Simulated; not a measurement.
**SbI3 monolayer in a perpendicular field**

Wanted: the out-of-plane response of the SbI3 monolayer. A positive field points along +c.

Method: plane-wave DFT, PBE-D3(BJ), built-in PAW.

Most raw output is cut from this account.

## 1. The structure

The cell holds 8 atoms: 6 I and 2 Sb. Its edges and angles: a = 6.907 Å, b = 6.907 Å, c = 37.249 Å, α = 90.0°, β = 90.0°, γ = 120.0°. Vacuum lies along c.

## 2. Relaxing the slab

The starting cell is a guess, so the in-plane lattice and the atoms are relaxed first, with the slab cut off from its images along the normal.

input.yaml

```yaml
crystal:
  lattice:
    - [6.90675, 0.0, 0.0]
    - [-3.453375, 5.9814209576, 0.0]
    - [0.0, 0.0, 37.2494780018]
  atoms:
    - { symbol: I, position: [0.64, 0.0, 0.4577245351] }
    - { symbol: I, position: [0.0, 0.64, 0.4577245351] }
    - { symbol: I, position: [0.36, 0.36, 0.4577245351] }
    - { symbol: Sb, position: [0.3333333333, 0.6666666667, 0.5] }
    - { symbol: Sb, position: [0.6666666667, 0.3333333333, 0.5] }
    - { symbol: I, position: [0.36, 0.0, 0.5422754649] }
    - { symbol: I, position: [0.0, 0.36, 0.5422754649] }
    - { symbol: I, position: [0.64, 0.64, 0.5422754649] }
  periodic: [true, true, false]
kpoints:
  mp_grid: { grid: [6, 6, 1] }
hamiltonian:
  xc: pbe
  dispersion: d3bj
scf:
  occupations: { method: fermi_dirac, width: 0.05 }
  convergence: { dr2_threshold: 1.0e-09 }
relax:
  f_tol: 0.004
  max_steps: 90
  cell: {}
output:
  write_potential: true
  write_density: true
  volumetric_format: npy
```

Launch:

```console
> dft run input.yaml --threads 4 --pin off --max-ram 6144MiB --backend cpu --events-out ev --progress --plain --runs-dir out
```

Elapsed: 71 s, on 4 threads of Intel Xeon Platinum 8488C (Sapphire Rapids), shared host; peak memory 3.6 GiB; 4.6 min of CPU time.

Step by step:

| step | energy less that of the first step (eV) | largest force component (eV/Å) | volume (Å³) |
| --- | --- | --- | --- |
| 1 | 0.0000 | 3.0084 | 1538.86 |
| 2 | -3.2786 | 1.0569 | 1574.07 |
| 3 | -4.0634 | 0.3187 | 1655.18 |
| 4 | -4.1951 | 0.0450 | 1729.43 |
| 5 | -4.2054 | 0.0113 | 1758.54 |
| 6 | -4.2060 | 0.0009 | 1768.13 |
| 7* | -4.2109 | 0.0011 | 1768.13 |

Relaxation steps marked * repeat the geometry before them on a plane-wave basis chosen anew for their cell, so energy and pressure can jump there.

The run keeps the 12 symmetry operations that it works with, so distortions that break them were not tested.

| cell as run | before | after | change |
| --- | --- | --- | --- |
| a (Å) | 6.907 | 7.403 | +7.2 % |
| b (Å) | 6.907 | 7.403 | +7.2 % |

The atoms that moved most (Å, along periodic axes as changes of fractional coordinates times the final cell, across vacuum about the mean position):

| atom | dx | dy | dz | length |
| --- | --- | --- | --- | --- |
| I7 | 0.083 | -0.143 | 0.214 | 0.271 |
| I6 | -0.166 | 0.000 | 0.214 | 0.271 |
| I8 | 0.083 | 0.143 | 0.214 | 0.271 |
| I3 | -0.083 | -0.143 | -0.214 | 0.271 |
| I1 | 0.166 | 0.000 | -0.214 | 0.271 |
| I2 | -0.083 | 0.143 | -0.214 | 0.271 |

Final coordinates:

```cif
data_structure
_symmetry_space_group_name_H-M 'P 1'
_symmetry_Int_Tables_number 1
_cell_length_a 7.4034
_cell_length_b 7.4034
_cell_length_c 37.2495
_cell_angle_alpha 90.000
_cell_angle_beta 90.000
_cell_angle_gamma 120.000
_cell_volume 1768.13
loop_
_atom_site_label
_atom_site_type_symbol
_atom_site_fract_x
_atom_site_fract_y
_atom_site_fract_z
_atom_site_occupancy
I1 I 0.66237 0.00000 0.45197 1
I2 I 0.00000 0.66237 0.45197 1
I3 I 0.33763 0.33763 0.45197 1
Sb4 Sb 0.33333 0.66667 0.50000 1
Sb5 Sb 0.66667 0.33333 0.50000 1
I6 I 0.33763 0.00000 0.54803 1
I7 I 0.00000 0.33763 0.54803 1
I8 I 0.66237 0.66237 0.54803 1
```

This step gave:

| Item | Value |
| --- | --- |
| gap on the k-mesh | 2.205 eV |

The lattice constant a goes from 6.907 to 7.403 Å.

## 3. Atoms held, field 0

A sawtooth potential applies the field, turning back in the middle of the vacuum. With the dipole correction the typed value is the field outside the slab. The induced dipole is small, so the SCF threshold is tight.

The cell differs from the one that the last finished run ended in (c 37.249 → 21.578 Å).

input.yaml

```yaml
crystal:
  lattice:
    - [7.4034013702, 0.0, 0.0]
    - [-3.7017006851, 6.411533661, 0.0]
    - [0.0, 0.0, 21.5784469664]
  atoms:
    - { symbol: I, position: [0.6623740728, 0.0, 0.4170828426] }
    - { symbol: I, position: [0.0, 0.6623740728, 0.4170828426] }
    - { symbol: I, position: [0.3376259272, 0.3376259272, 0.4170828426] }
    - { symbol: Sb, position: [0.3333333333, 0.6666666667, 0.5] }
    - { symbol: Sb, position: [0.6666666667, 0.3333333333, 0.5] }
    - { symbol: I, position: [0.3376259272, 0.0, 0.5829171574] }
    - { symbol: I, position: [0.0, 0.3376259272, 0.5829171574] }
    - { symbol: I, position: [0.6623740728, 0.6623740728, 0.5829171574] }
kpoints:
  mp_grid: { grid: [12, 12, 1] }
  band_path:
    path: [[0, 0, 0], [0.5, 0, 0], [0.33333333, 0.33333333, 0], [0, 0, 0]]
    npoints: 16
hamiltonian:
  xc: pbe
  dispersion: d3bj
scf:
  occupations: { method: fermi_dirac, width: 0.02585 }
  convergence: { dr2_threshold: 1.0e-10 }
efield:
  axis: 3
  dipole_correction: true
  ramp_position: 0.97
  ramp_width: 0.06
  amplitude: 0
output:
  dos: { projected: true, e_range: [-6, 5] }
  write_potential: true
  write_density: true
  volumetric_format: npy
  elf: true
```

Elapsed: 61 s, on 4 threads; peak memory 3.9 GiB.

This step gave:

```yaml
gap_on_the_k_mesh: 2.190 eV
dipole_along_the_normal: 1.75e-6 e·Å
gap_along_the_path: 2.190 eV
smallest_direct_gap_along_the_path: 2.332 eV
ionisation_energy_upper_face: 6.076 eV
electron_affinity_upper_face: 3.886 eV
gap_the_smaller_of_path_and_mesh: 2.190 eV
```

Running mean over a fixed 2.7 Å (it still follows the layers) of the planar mean; the ramp of the sawtooth is left out. The electron's electrostatic potential energy less the Fermi level by z:

z (Å), electron's electrostatic potential energy less the Fermi level (eV) and a bar from the least value:
```
     2.88       4.94 ##############################
     3.31       4.94 ##############################
     3.74       4.94 ##############################
     4.17       4.94 ##############################
     4.60       4.94 ##############################
     5.03       4.94 ##############################
     5.47       4.93 ##############################
     5.90       4.91 ##############################
     6.33       4.81 #############################
     6.76       4.47 ############################
     7.19       3.64 ########################
     7.62       2.69 ####################
     8.06       1.69 ###############
     8.49       0.61 ###########
     8.92      -0.33 ######
     9.35      -1.17 ###
     9.78      -1.58 #
    10.21      -1.63 
    10.65      -1.73 
    10.93      -1.73 
    11.36      -1.63 
    11.80      -1.58 #
    12.23      -1.17 ###
    12.66      -0.33 ######
    13.09       0.61 ###########
    13.52       1.69 ###############
    13.95       2.69 ####################
    14.39       3.64 ########################
    14.82       4.47 ############################
    15.25       4.81 #############################
    15.68       4.91 ##############################
    16.11       4.93 ##############################
    16.54       4.94 ##############################
    16.98       4.94 ##############################
    17.41       4.94 ##############################
    17.84       4.94 ##############################
    18.27       4.94 ##############################
    18.70       4.94 ##############################
```

The density of states has structure finer than the step of the table below, so its rows give means over 0.25 eV, whole bins alone (the curve runs from -6 to 3.04 eV). Peaks (eV: height): -2.530: 46.9, -2.360: 45.6, -1.890: 25.4, -1.640: 33.6, -1.310: 27.7, 1.220: 34.6, 1.690: 33.7.

The density of states by energy, zero at the Fermi level of the run, which the smearing sets inside the gap; means over each step:

energy (eV), density of states (states/eV a cell) and a bar:
```
    -5.25        0.0 
    -5.00        2.1 ###
    -4.75        9.7 ###############
    -4.50        6.4 ##########
    -4.25        4.3 #######
    -4.00        9.2 ##############
    -3.75        6.6 ###########
    -3.50        7.1 ###########
    -3.25        1.1 ##
    -3.00        5.7 #########
    -2.75        6.6 ##########
    -2.50       15.6 #########################
    -2.25       19.0 ##############################
    -2.00       15.8 #########################
    -1.75       14.0 ######################
    -1.50        8.6 ##############
    -1.25       12.2 ###################
    -1.00        0.2 
    -0.75        0.0 
    -0.50        0.0 
    -0.25        0.0 
     0.00        0.0 
     0.25        0.0 
     0.50        0.0 
     0.75        0.0 
     1.00        0.2 
     1.25       10.9 #################
     1.50        7.7 ############
     1.75       12.0 ###################
     2.00       13.8 ######################
     2.25        2.9 #####
     2.50        0.3 
     2.75        0.0
```

Projected DOS per atom over height of the atomic layer and energy from the Fermi level. Layers: I3 Sb2 I3 from below.

Ten even steps from '_' (0.00 states/eV) to '@' (3.05 states/eV), each cell a mean:
```
______
______
::@@::
::%%::
..##..
______
______
______
______
______
==..==
**__**
%%__%%
%%__%%
--__--
......
::--::
::--::
::==::
..::..
______
______
```
Columns: height of the atomic layer (Å) from 9 to 12.6; rows upwards: energy from the Fermi level (eV) from -5.96 to 3.04.

Electronic bands along the path, in eV, zero at the Fermi level of the run, which the smearing sets inside the gap:

| point | band 63 | band 64 | band 65 | band 66 | band 67 | band 68 | band 69 | band 70 |
| --- | --- | --- | --- | --- | --- | --- | --- | --- |
| Γ | -1.58 | -1.58 | -1.47 | -1.42 | 1.06 | 1.30 | 1.30 | 1.99 |
| halfway | -1.74 | -1.66 | -1.31 | -1.13 | 1.22 | 1.37 | 1.57 | 1.92 |
| M | -1.91 | -1.64 | -1.44 | -1.17 | 1.22 | 1.54 | 1.81 | 1.83 |
| halfway | -1.72 | -1.63 | -1.45 | -1.31 | 1.31 | 1.49 | 1.72 | 1.74 |
| K | -1.61 | -1.61 | -1.47 | -1.47 | 1.38 | 1.38 | 1.69 | 1.71 |
| halfway | -1.84 | -1.57 | -1.31 | -1.17 | 1.21 | 1.41 | 1.68 | 1.90 |
| Γ | -1.58 | -1.58 | -1.47 | -1.42 | 1.06 | 1.30 | 1.30 | 1.99 |

Electrostatic potential energy in the ca plane at fractional y = 0.333, with atoms of I and Sb within 0.2 Å of it. With pseudopotentials it is smooth inside the atoms' cores, unlike the true potential.

Ten even steps from '0' (-22 eV) to '9' (4 eV), each cell a mean:
```
99999999999999999999999998713982179999999999
99999999999999999999999988740111489999999999
99999999999999999999998877764235799999999999
99999999999999999999987533567778999999999999
99999999999999999999874000047899999999999999
99999999999999999999861000016899999999999999
99999999999999999999860000006899999999999999
99999999999999999999861000016899999999999999
99999999999999999999875100157899999999999999
99999999999999999987777644578999999999999999
99999999999999999741136778889999999999999999
99999999999999998413303789999999999999999999
99999999999999997239941689999999999999999999
99999999999999997239941689999999999999999999
99999999999999998413413799999999999999999999
99999999999999999741136899999899999999999999
99999999999999999887778999987667899999999999
99999999999999999999999999862112689999999999
99999999999999999999999999721551389999999999
99999999999999999999999998615994179999999999
```
Columns run along c (16.0 Å, from fractional 0.09 to 0.83 of the cell; values clipped at the 3rd and 97th percentile), rows up along a (7.4 Å). Atoms in or near the plane, at fractional coordinates: I at (0.42, 0.34), Sb at (0.50, 0.67), I at (0.58, 0.00).

ELF in the ca plane at fractional y = 0.333, with atoms of I and Sb within 0.2 Å of it. It is the smooth field of the valence electrons, not physical close to the nuclei.

Values, 11 rows by 16 columns, each cell a mean:
```
0.00 0.00 0.00 0.00 0.00 0.00 0.02 0.03 0.05 0.50 0.44 0.56 0.68 0.16 0.01 0.00
0.00 0.00 0.00 0.00 0.00 0.01 0.03 0.07 0.22 0.41 0.63 0.71 0.50 0.08 0.00 0.00
0.00 0.00 0.00 0.00 0.00 0.01 0.03 0.14 0.32 0.30 0.34 0.28 0.10 0.01 0.00 0.00
0.00 0.00 0.00 0.00 0.00 0.00 0.02 0.18 0.19 0.12 0.24 0.03 0.01 0.00 0.00 0.00
0.00 0.00 0.00 0.00 0.00 0.06 0.23 0.31 0.32 0.28 0.20 0.03 0.01 0.00 0.00 0.00
0.00 0.00 0.00 0.00 0.04 0.38 0.71 0.64 0.47 0.26 0.09 0.04 0.01 0.00 0.00 0.00
0.00 0.00 0.00 0.00 0.10 0.58 0.66 0.40 0.57 0.09 0.03 0.02 0.01 0.00 0.00 0.00
0.00 0.00 0.00 0.00 0.10 0.58 0.61 0.34 0.63 0.09 0.03 0.03 0.01 0.00 0.00 0.00
0.00 0.00 0.00 0.00 0.05 0.41 0.70 0.64 0.53 0.11 0.44 0.42 0.14 0.01 0.00 0.00
0.00 0.00 0.00 0.00 0.01 0.10 0.40 0.50 0.18 0.40 0.67 0.69 0.50 0.08 0.00 0.00
0.00 0.00 0.00 0.00 0.00 0.00 0.02 0.04 0.04 0.56 0.42 0.52 0.67 0.16 0.01 0.00
```
Columns run along c (16.0 Å, from fractional 0.09 to 0.83 of the cell), rows up along a (7.4 Å). Atoms in or near the plane, at fractional coordinates: I at (0.42, 0.34), Sb at (0.50, 0.67), I at (0.58, 0.00).

Valence density in the ca plane at fractional y = 0.333, with atoms of I and Sb within 0.2 Å of it. It is the smooth field of the valence electrons, not physical close to the nuclei.

Ten steps, logarithmic in the rise over the least value, from '0' (0 e/Å³) to '9' (16 e/Å³), each cell a mean:
```
00000000000000000000000001237996320000000000
00000000000000000000000001234664310000000000
00000000000000000000000111123332100000000000
00000000000000000000001222222211000000000000
00000000000000000000012455421100000000000000
00000000000000000000013688631000000000000000
00000000000000000000013799731000000000000000
00000000000000000000013688631000000000000000
00000000000000000001112344321000000000000000
00000000000000000112222222110000000000000000
00000000000000001233332211000000000000000000
00000000000000001357753210000000000000000000
00000000000000002379974210000000000000000000
00000000000000002379974210000000000000000000
00000000000000001357753210000000000000000000
00000000000000001233432100001110000000000000
00000000000000000112211000012222100000000000
00000000000000000000000000123443210000000000
00000000000000000000000001236875310000000000
00000000000000000000000001247997320000000000
```
Columns run along c (16.0 Å, from fractional 0.09 to 0.83 of the cell), rows up along a (7.4 Å). Atoms in or near the plane, at fractional coordinates: I at (0.42, 0.34), Sb at (0.50, 0.67), I at (0.58, 0.00).

The gap is 2.19 eV, with the valence edge 6.08 eV and the conduction edge 3.89 eV under the upper vacuum level. Spin-orbit coupling, left out in this run, matters for the bands of elements this heavy.

## 4. Single point, field 0.1 V/Å

input.yaml: that of step 3 with these lines changed.

```diff
@@ -30,5 +30,4 @@
   ramp_width: 0.06
-  amplitude: 0
+  amplitude: 0.1
 output:
-  dos: { projected: true, e_range: [-6, 5] }
   write_potential: true
@@ -36,2 +35 @@
   volumetric_format: npy
-  elf: true
```

It took 64 s on 4 threads; peak memory 3.4 GiB; 4.2 min of CPU time.

The dipole is 0.150 e·Å, and the gap 2.190 eV.

## 5. Single point, field -0.1 V/Å

input.yaml: that of step 4 with these lines changed.

```diff
@@ -30,3 +30,3 @@
   ramp_width: 0.06
-  amplitude: 0.1
+  amplitude: -0.1
 output:
```

The job ended after 63 s (4 threads; peak memory 3.4 GiB; 4.1 min of CPU time).

The dipole is -0.150 e·Å, and the gap 2.190 eV.

## 6. Response, atoms held

This step: plane-wave DFT, PBE-D3(BJ), built-in PAW; response to a field along the normal, atoms held.

The dipoles give the slope, and the difference of two potentials shows where the field is screened.

This step gave:

| Property | Result |
| --- | --- |
| equivalent conductor thickness p/(ε₀AE) | 5.727 Å |
| distance between the outer atoms | 3.578 Å |

Dipole of the cell against applied field:

| applied field (V/Å) | dipole of the cell (e·Å) |
| --- | --- |
| -0.1000 | -0.150 |
| 0.0000 | 1.8e-6 |
| 0.1000 | 0.150 |

Local field over the applied field, running mean. From the potentials at -0.1 and 0.1 V/Å; running mean over 2.5 Å. Table of local field over applied field by z:

z (Å), local field over applied field and a bar:
```
      4.5      0.999 ##############################
      5.0      0.995 ##############################
      5.5      0.986 ##############################
      6.0      0.961 #############################
      6.5      0.900 ###########################
      7.0      0.785 #######################
      7.5      0.627 ##################
      8.0      0.451 ############
      8.5      0.283 #######
      9.0      0.152 ###
      9.5      0.085 #
     10.0      0.065 
     10.5      0.059 
     11.0      0.059 
     11.5      0.063 
     12.0      0.080 #
     12.5      0.137 ##
     13.0      0.259 ######
     13.5      0.423 ############
     14.0      0.600 #################
     14.5      0.762 ######################
     15.0      0.886 ##########################
     15.5      0.954 #############################
     16.0      0.983 #############################
     16.5      0.994 ##############################
     17.0      0.998 ##############################
     17.5      0.999 ##############################
```

Electrons, planar mean, per unit field. The induced electron density by z:

| z (Å) | induced electron density (e/Å³ per V/Å) |
| --- | --- |
| 4.5 | 5.9e-6 |
| 5.0 | 1.9e-5 |
| 5.5 | 6.2e-5 |
| 6.0 | 1.9e-4 |
| 6.5 | 5.1e-4 |
| 7.0 | 0.00130 |
| 7.5 | 0.00267 |
| 8.0 | 0.00328 |
| 8.5 | 0.00164 |
| 9.0 | 8.8e-4 |
| 9.5 | 2.3e-4 |
| 10.0 | -4.1e-4 |
| 10.5 | -5.4e-4 |
| 11.0 | 4.1e-4 |
| 11.5 | 5.2e-4 |
| 12.0 | -2.1e-4 |
| 12.5 | -6.3e-4 |
| 13.0 | -0.00154 |
| 13.5 | -0.00313 |
| 14.0 | -0.00289 |
| 14.5 | -0.00148 |
| 15.0 | -6.0e-4 |
| 15.5 | -2.2e-4 |
| 16.0 | -7.4e-5 |
| 16.5 | -2.3e-5 |
| 17.0 | -7.1e-6 |
| 17.5 | -2.1e-6 |

The smaller of the gaps on the path and on the k-mesh, counted as 0 under 0.03 eV. The gap stays at 2.19 eV for applied field from -0.1 to 0.1 V/Å.

By hand: between -0.1 and 0.1 V/Å the dipole changes by 0.3005 e·Å, a slope of 1.502 e·Å²/V. A perfect conductor of thickness t has p = ε₀AEt, so t = 180.95 × 1.502 / 47.467 = 5.73 Å (e/ε₀ = 180.95 V·Å, A in Å²).

The induced dipole is that of a conductor 5.73 Å thick.

## 7. Results

```yaml
gap_without_field: 2.19 eV
ionisation_energy_upper_face: 6.08 eV
electron_affinity_upper_face: 3.89 eV
equivalent_conductor_thickness_atoms_held: 5.73 Å
```

What this shows: The induced dipole equals that of a perfect conductor 5.73 Å thick, while the outer atoms lie 3.58 Å apart; an out-of-plane ε follows only once a thickness t is chosen, by 1 − 1/ε = 5.73 Å / t. The gap stays within 0.01 eV of 2.19 eV over the fields run, up to 0.1 V/Å in size. Semilocal functionals give gaps that are too small, and excitons are not included. Spin-orbit coupling is left out, which matters for the bands of elements this heavy.

[Logs are printed without paths, hosts, clocks, repeated set-up lines and the standing remarks that a program may print on its own settings, such as how far it seeks lower states.]

[Hosts, paths, dates, database ids (printed as entryN), source tags and the programs' standing remarks are cut or masked in the printed files.]

[Maps of the electrostatic potential energy from the program leave out the sawtooth potential of an applied field or a dipole correction, so their vacuum need not be flat; planar profiles and work functions include it.]

[The density of states shown here was stored with 400 of the rows of the run's finer table, so its peaks can read low, often by over a quarter, or be missed, and its means over a window can be off by a tenth or more.]
